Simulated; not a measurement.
# AgBr (model cell, started as NiAs type): phonon inputs changed

Which inputs matter for the phonons of AgBr (model cell, started as NiAs type), and which break the run?

Main program and level: unnamed code; DFT PBE, scalar-relativistic, plane waves, PAW; PAW set soft_1.

The structure was built from a prototype and need not be the compound's stable phase.

## Step 1: The structure

The structure is hexagonal, space group P6_3/mmc (No. 194). Conventional cell: a = 4.267 Å, b = 4.267 Å, c = 6.363 Å, α = 90.00°, β = 90.00°, γ = 120.00°. Ag has 6 Br at 2.93 Å and 2 Ag at 3.18 Å nearest. Br has 6 Ag at 2.93 Å nearest. Farther neighbours and most contacts between anions are not listed.

## Step 2: Zone-centre response

The cell comes from relaxations at this level that are not shown. The zone centre comes first: it holds the modes that light can see, as far as symmetry allows. The response to a homogeneous field gives the Born charges and the dielectric tensor, and its change with displacement the Raman tensors.

input.yaml

```yaml
crystal:
  lattice:
    - [4.2672530952, 0.0, 0.0]
    - [-2.1336265476, 3.6955495848, 0.0]
    - [0.0, 0.0, 6.3626524306]
  atoms:
    - { symbol: Ag, position: [0.0, 0.0, 0.0] }
    - { symbol: Ag, position: [0.0, 0.0, 0.5] }
    - { symbol: Br, position: [0.3333333333, 0.6666666667, 0.25] }
    - { symbol: Br, position: [0.6666666667, 0.3333333333, 0.75] }
kpoints:
  mp_grid: { grid: [9, 9, 6] }
hamiltonian:
  xc: pbe
  pseudopotentials: { kind: paw, paw: { folder: soft_1 } }
scf:
  occupations: { method: fixed }
output:
  eigenvalues: true
phonons:
  method: dfpt
  dielectric: true
  rigid_motions: translations
  raman: true
```

Command:

```
> dft run input.yaml --threads 4 --pin off --max-ram 10240MiB --backend cpu --events-out ev --progress --plain --runs-dir out
```

Numbers of over 12 decimals in the logs are rounded to 6 here.

What it wrote:

```text
Engine: dft, aarch64-unknown-linux-gnu
Pseudopotentials: kind: paw
Pseudopotential: Ag, paw, valence charge 19, recommended cutoff 420 eV (normal), soft_1/Ag.paw
Pseudopotential: Br, paw, valence charge 7, recommended cutoff 420 eV (normal), soft_1/Br.paw
Functional definition: PBE
  parameter kappa = 0.804
  parameter beta = 0.066725
  exchange = pbe_x(kappa = kappa, mu = beta*pi^2/3)
  correlation = pbe_c(beta = beta)
Crystal: 4 atoms, lattice volume = 100.338 Å³
Basis set: ecut = 420 eV, 1959 PW (Γ), exchange–correlation on 60×60×96 points (8 copies of the dense FFT grid, shifted against one another)
Bands: 32, of which v1, the nominal top of the filled ones, is band 26 counted from 1 (25 counted from 0)
Symmetry: 24 space group operations
k-points: 140 of 486 (irreducible under 2 space group operations, time reversal used)
Non-local potential: Ag, projectors of the file, l = 0: 3, l = 1: 2, l = 2: 2, l = 3: 1
Non-local potential: Br, projectors of the file, l = 0: 2, l = 1: 2, l = 2: 2
PAW form: soft (Blöchl's): semilocal exchange-correlation on the pseudo side does not see the compensation charge
PAW one-centre angular grid: Ag, 590 points (default); XC on 64 Gauss nodes
PAW one-centre angular grid: Br, 110 points (default); XC on 64 Gauss nodes
Initial density: superposition of atomic densities (chi_scale 0.1, normalization cell, long waves kept (reshape's long-wave potential 0.00 eV rms))
Initial wavefunctions: pseudopotential atomic-orbital guess
Functional: x = pbe(κ = 0.804, μ = 0.219515), c = pbe(β = 0.066725)
SCF iter   1: F=—  HF=-20749.666907 eV  |F-HF|=—  |Δ(HF+E_count)|=         —  Δρ=4.28e-2  dr2=2.48e0  ethr=3.10e-3  ⟨swp⟩=4.1  Hψ=14061  notcnv=0  defer=470
preconditioner: auto → Resta (q_TF=auto, 2.445 Å⁻¹)  ε∞=5.8  [insulator: Δε(μ)=0.496 eV  Ē_g=10.195 eV  n_scr=22 (ndim 8)  ℏωp=22.2 eV  f_vac=0.043  ε∞_Penn≈5.8]
SCF iter   2: F=—  HF=-20748.924353 eV  |F-HF|=—  |Δ(HF+E_count)|=   7.43e-1  Δρ=1.15e-2  dr2=1.65e-1  ethr=3.10e-3  ⟨swp⟩=2.8  Hψ=8273  notcnv=0  defer=543
SCF iter   3: F=—  HF=-20748.887955 eV  |F-HF|=—  |Δ(HF+E_count)|=   3.64e-2  Δρ=5.02e-3  dr2=2.58e-2  ethr=3.18e-4  ⟨swp⟩=3.3  Hψ=7887  notcnv=0  defer=560
SCF iter   4: F=—  HF=-20748.885408 eV  |F-HF|=—  |Δ(HF+E_count)|=   2.55e-3  Δρ=1.29e-3  dr2=2.17e-3  ethr=4.97e-5  ⟨swp⟩=3.4  Hψ=7409  notcnv=0  defer=560
SCF iter   5: F=—  HF=-20748.885758 eV  |F-HF|=—  |Δ(HF+E_count)|=   3.50e-4  Δρ=3.69e-4  dr2=2.19e-4  ethr=4.17e-6  ⟨swp⟩=2.2  Hψ=7271  notcnv=0  defer=560
SCF iter   6: F=—  HF=-20748.885965 eV  |F-HF|=—  |Δ(HF+E_count)|=   2.08e-4  Δρ=5.90e-5  dr2=3.85e-6  ethr=4.21e-7  ⟨swp⟩=2.0  Hψ=6937  notcnv=0  defer=560
SCF iter   7: F=—  HF=-20748.885988 eV  |F-HF|=—  |Δ(HF+E_count)|=   2.30e-5  Δρ=1.79e-5  dr2=4.37e-7  ethr=7.39e-9  ⟨swp⟩=2.0  Hψ=6739  notcnv=0  defer=253
SCF iter   8: F=—  HF=-20748.885990 eV  |F-HF|=—  |Δ(HF+E_count)|=   1.56e-6  Δρ=4.80e-6  dr2=2.48e-8  ethr=8.41e-10  ⟨swp⟩=2.0  Hψ=6759  notcnv=0  defer=272
SCF iter   9: F=—  HF=-20748.885990 eV  |F-HF|=—  |Δ(HF+E_count)|=   1.29e-8  Δρ=6.98e-7  dr2=5.41e-10  ethr=4.78e-11  ⟨swp⟩=2.0  Hψ=6546  notcnv=0  defer=273
SCF iter  10: F=-20748.885990 eV  HF=-20748.885990 eV  |F-HF|=3.27e-11  |Δ(HF+E_count)|=  7.53e-10  Δρ=1.52e-7  dr2=2.21e-11  ethr=1.00e-12  ⟨swp⟩=12.1  Hψ=29420  notcnv=0
SCF 1 converged in 10 iterations: F = -20748.885990 eV  dr2 = 2.21e-11
  greatest PAW one-centre occupation: 1.001 electrons in one spin orbital (limit 2), on the Ag atom at site 1 (counted from 0), in its partial waves of l = 0
NSCF: frozen V_eff on 4 k-points
DFPT response loops at Γ: preconditioner auto → Resta (q_TF=auto, 2.445 Å⁻¹)  ε∞=9.9 (no band partly filled); β = 1.00, the filter's whole step (`scf.mixing.beta` (0.50) is not read by the response loops at its default; to damp them type it under 1.00, their step now; it binds the ground state too); Broyden in place of MSR1
── the response to a field inside a basis, on 10×10×6 k-points: an SCF that follows is theirs, and a resumed run solves both again ──
Bands: 27, of which v1, the nominal top of the filled ones, is band 26 counted from 1 (25 counted from 0)
k-points: 90
Initial density: handed on by an earlier stage of this run
Initial wavefunctions: pseudopotential atomic-orbital guess (no wavefunctions were taken with the density)
Eigensolver: Dense (90 Hₖ)
SCF iter   1: F=—  HF=-20748.860675 eV  |F-HF|=—  |Δ(HF+E_count)|=         —  Δρ=3.02e-4  dr2=1.07e-5  ethr=1.00e-1
preconditioner: auto → Resta (q_TF=auto, 2.445 Å⁻¹)  ε∞=11.3  [insulator: Δε(μ)=0.704 eV  Ē_g=6.920 eV  n_scr=22 (ndim 8)  ℏωp=22.2 eV  f_vac=0.060  ε∞_Penn≈11.3]
SCF iter   2: F=—  HF=-20748.860700 eV  |F-HF|=—  |Δ(HF+E_count)|=   2.43e-5  Δρ=1.64e-4  dr2=4.51e-6  ethr=2.06e-8
SCF iter   3: F=—  HF=-20748.860710 eV  |F-HF|=—  |Δ(HF+E_count)|=   1.05e-5  Δρ=2.98e-5  dr2=4.45e-7  ethr=8.67e-9
SCF iter   4: F=—  HF=-20748.860710 eV  |F-HF|=—  |Δ(HF+E_count)|=   2.48e-8  Δρ=4.66e-6  dr2=1.50e-8  ethr=8.56e-10
SCF iter   5: F=—  HF=-20748.860710 eV  |F-HF|=—  |Δ(HF+E_count)|=   3.28e-8  Δρ=9.82e-7  dr2=1.61e-9  ethr=2.88e-11
SCF iter   6: F=—  HF=-20748.860710 eV  |F-HF|=—  |Δ(HF+E_count)|=   1.69e-9  Δρ=2.89e-7  dr2=1.31e-10  ethr=3.09e-12
SCF iter   7: F=-20748.860710 eV  HF=-20748.860710 eV  |F-HF|=2.91e-11  |Δ(HF+E_count)|=  2.33e-10  Δρ=9.87e-8  dr2=1.46e-11  ethr=1.00e-12
SCF 1 converged in 7 iterations: F = -20748.860710 eV  dr2 = 1.46e-11
  greatest PAW one-centre occupation: 1.000 electrons in one spin orbital (limit 2), on the Ag atom at site 1 (counted from 0), in its partial waves of l = 0
DFPT response loops at Γ: preconditioner auto → Resta (q_TF=auto, 2.445 Å⁻¹)  ε∞=9.2 (no band partly filled); β = 1.00, the filter's whole step (`scf.mixing.beta` (0.50) is not read by the response loops at its default; to damp them type it under 1.00, their step now; it binds the ground state too); Broyden in place of MSR1
DFPT response loops at Γ: mixed as the last ones told, above
WARN: field response: ε∞ stands inside a basis, on 10×10×6 points; the force constants stand on the 9×9×6 k-mesh, whose period is 13.88 times the interband length at k = (0.0000, 0.0000, 0.0000), direct gap 0.626 eV, under 14: take them and everything formed from them as unconverged, and compare with a denser kpoints.mp_grid
SCF converged after 10 iterations
Free energy (F): -20748.885990 eV
Harris-Foulkes:  -20748.885990 eV  (|F-HF|=3.27e-11)
Internal energy: -20748.885990 eV  (E = F + TS)
E sigma→0 (E₀):  -20748.885990 eV
Fermi energy:    7.117586 eV
--- Per-component energies (eV) ---
  E_band       = -767.570441
  E_kinetic    = 1199.042053
  E_local      = -6744.809968  (includes V_loc(G=0)·N_el)
  E_nonlocal   = 171.063847
  E_hartree    = 3120.045009
  E_xc         = -707.622131
  E_vxc        = -614.604866  (∫ρ·V_xc dr)
  E_paw        = -12543.571735  (= ΣΔE_a)
  E_vpaw       = -1018.352594  (= ΣTr[D̂ρ^β])
  E_aug_tail   = 0.000744  (compensation charges beyond the density's cutoff)
  E_ewald      = -5243.033809
  E_smearing   = -0.000000  (= −TS)
  E_closure    = 0.000000  (closes the sum)
  Σ components = -20748.885990   (vs F -20748.885990, Δ=0.00e0)
--- Band table (eV; the first three rows and the last of 140) ---
  k-point 0: bands = [... 22 lower, 5.7709, 5.8097, 7.1081, 7.1081, 7.7346, 10.7208, 14.0919, 14.0919, ... 2 higher]
  k-point 1: bands = [... 22 lower, 5.6465, 5.6714, 7.0400, 7.0400, 8.1850, 10.6823, 14.1134, 14.1496, ... 2 higher]
  k-point 2: bands = [... 22 lower, 6.1009, 6.1009, 6.8386, 6.8386, 9.0272, 10.4323, 14.2519, 14.3427, ... 2 higher]
  k-point 139: bands = [... 22 lower, 5.3560, 5.3560, 6.7152, 6.7152, 10.8108, 10.8108, 13.4439, 13.4439, ... 2 higher]
--- Phonons (Γ-DFPT): 4 representative perturbations + reference, on 140 of 486 k-points (Σ response iterations 12) ---
  k mesh reduced under 2 symmetry operations, with k and −k counted as one. Each operation leaves every solved perturbation unchanged. A smaller set is not considered because the run solves the response to a homogeneous field
  ASR residual: 1.126e-4 → 0.000e0 eV/Å²; symmetrization residual: 5.899e-6 eV/Å²
  ASR residual per site (eV/Å²): 1.13e-4 1.13e-4 3.73e-6 3.73e-6
  Γ frequencies (cm⁻¹): 0.00 0.00 0.00 41.00 43.45 43.45 56.88 56.88 74.82 74.82 79.55 117.99
  ε∞ (high-frequency dielectric tensor):
        5.986312     0.000000     0.000000
       -0.000000     5.986312     0.000000
        0.000000     0.000000     5.848040
  ε⁰ (static dielectric tensor: ions relaxed, cell fixed):
       15.266539    -0.000000     0.000000
       -0.000000    15.266539     0.000000
        0.000000     0.000000    32.570519
  ε⁰ − ε∞ (ionic part):
        9.280227    -0.000000     0.000000
       -0.000000     9.280227     0.000000
        0.000000     0.000000    26.722479
  softest optical mode at Γ: 41.00 cm⁻¹; the repairs (sum rule, projections) moved no ω² at Γ by more than (0.72 cm⁻¹)²
  Born effective charges Z* (e; rows j = field, columns β = displacement):
    site 0:
         1.55929    0.00000   -0.00000
        -0.00000    1.55929   -0.00000
        -0.00000    0.00000    1.44988
    site 1:
         1.55929    0.00000    0.00000
        -0.00000    1.55929    0.00000
         0.00000   -0.00000    1.44988
    site 2:
        -1.55929   -0.00000    0.00000
         0.00000   -1.55929    0.00000
         0.00000    0.00000   -1.44988
    site 3:
        -1.55929   -0.00000    0.00000
         0.00000   -1.55929    0.00000
         0.00000    0.00000   -1.44988
  Z* charge neutrality: 5.078e-3 e pre-enforcement
  solved inside a basis spanned on kpoints, on 10×10×6 k-points transformed towards the longest dipole: ε∞ is read to err by 2.0e-2, Z* by 2.4e-2 e (field_mesh: kpoints solves on kpoints); Z* is corrected for what the basis lacks
  Raman tensors (in the event stream and the table raman_tensors.tsv): an entry may err by 5.8e-3 Å², one of the second-order susceptibility by 1.1e-19 pm/V (basis, points and sum rule); their sum over the sites missed zero by 3.553e-15 Å² ahead of its enforcement
  optical modes at Γ without the LO–TO term, one row a degenerate level:
      ω (cm⁻¹)  modes    IR ((D/Å)²/amu)  static Raman (Å⁴/amu)  depolarisation
         41.00      1             2.1131                 0.0000               —
         43.45      2             0.0000                 0.0000               —
         56.88      2             0.0000                53.0975           0.750
         74.82      2             4.8881                 0.0000               —
         79.55      1             0.0000                 0.0000               —
        117.99      1             0.0000                 0.0000               —
  optical modes at Γ + LO–TO along q̂ = [1.0000, 0.0000, 0.0000]:
      ω (cm⁻¹)  modes    IR ((D/Å)²/amu)  static Raman (Å⁴/amu)  depolarisation
         41.00      1             2.1131                 0.0000               —
         43.45      2             0.0000                 0.0000               —
         56.88      2             0.0000                53.0975           0.750
         74.82      1             2.4441                 0.0000               —
         79.55      1             0.0000                 0.0000               —
        117.99      1             0.0000                 0.0000               —
        119.49      1             2.4441                 0.0000               —
  optical modes at Γ + LO–TO along q̂ = [0.0000, 1.0000, 0.0000]:
      ω (cm⁻¹)  modes    IR ((D/Å)²/amu)  static Raman (Å⁴/amu)  depolarisation
         41.00      1             2.1131                 0.0000               —
         43.45      2             0.0000                 0.0000               —
         56.88      2             0.0000                53.0975           0.750
         74.82      1             2.4441                 0.0000               —
         79.55      1             0.0000                 0.0000               —
        117.99      1             0.0000                 0.0000               —
        119.49      1             2.4441                 0.0000               —
  optical modes at Γ + LO–TO along q̂ = [0.0000, 0.0000, 1.0000]:
      ω (cm⁻¹)  modes    IR ((D/Å)²/amu)  static Raman (Å⁴/amu)  depolarisation
         43.45      2             0.0000                 0.0000               —
         56.88      2             0.0000                53.0975           0.750
         74.82      2             4.8881                 0.0000               —
         79.55      1             0.0000                 0.0000               —
         96.76      1             2.1131                 0.0000               —
        117.99      1             0.0000                 0.0000               —
```

Wall time 7.4 min (4 threads of Arm Neoverse V2, shared host); peak memory 2.3 GiB.

Numbers from this step:

- gap on the k-mesh: 0.6170 eV
- volume per atom: 25.08 Å³
- sum-rule residual before enforcement: 1.13e-4 eV/Å²
- miss of the charge sum rule: 0.005078 e
- estimated error of the dielectric tensor: 0.02009
- estimated error of the Born charges: 0.02376 e
- point group: 6/mmm
- highest optical mode at the zone centre (no LO-TO term): 118.0 cm⁻¹
- lowest optical zone-centre mode: 41 cm⁻¹
- mean high-frequency dielectric constant: 5.940
- largest Born charge (third of the trace): 1.523 e
- mean static dielectric constant: 21.03
- top of the zone-centre spectrum with the field: 119.5 cm⁻¹

Without the LO-TO term. Patterns of degenerate modes are one choice out of their space. Modes at Γ, with each element's share of the kinetic energy:

```
mode  frequency (cm⁻¹)  symmetry  Ag %  Br %
   1               0.0  acoustic    57    43
   2               0.0  acoustic    57    43
   3               0.0  acoustic    57    43
   4              41.0       A2u    43    57
   5              43.5       E2u   100     0
   6              43.5       E2u   100     0
   7              56.9       E2g     0   100
   8              56.9       E2g     0   100
   9              74.8       E1u    43    57
  10              74.8       E1u    43    57
  11              79.5       B2u   100     0
  12             118.0       B1g     0   100
```

Displacements in mode 4 (41.0 cm⁻¹), the largest set to 1:
```
Ag1  0.00  0.00 -0.74
Ag2  0.00  0.00 -0.74
Br3  0.00  0.00  1.00
Br4  0.00  0.00  1.00
```

Displacements in mode 6 (43.5 cm⁻¹), the largest set to 1:
```
Ag1  1.00  0.00  0.00
Ag2 -1.00  0.00  0.00
Br3  0.00  0.00  0.00
Br4  0.00  0.00  0.00
```

Before it was imposed, the acoustic sum rule was missed by 1.1e-4 eV/Å² and the charge sum rule by 0.0051 e. Small misses are needed for a sound result but don't prove that mesh and cutoff are converged. The lowest optical mode is real, 41.0 cm⁻¹.

The log warns of the k mesh: “the force constants stand on the 9×9×6 k-mesh, whose period is 13.88 times the interband length at k = (0.0000, 0.0000, 0.0000), direct gap 0.626 eV, under 14: take them and everything formed from them as unconverged”.

(Part 1 of 2 ends here.)

[Logs are printed without paths, hosts, clocks, repeated set-up lines and the standing remarks that a program may print on its own settings, such as how far it seeks lower states.]

[Hosts, paths, dates, database ids (printed as entryN), source tags and the programs' standing remarks are cut or masked in the printed files.]
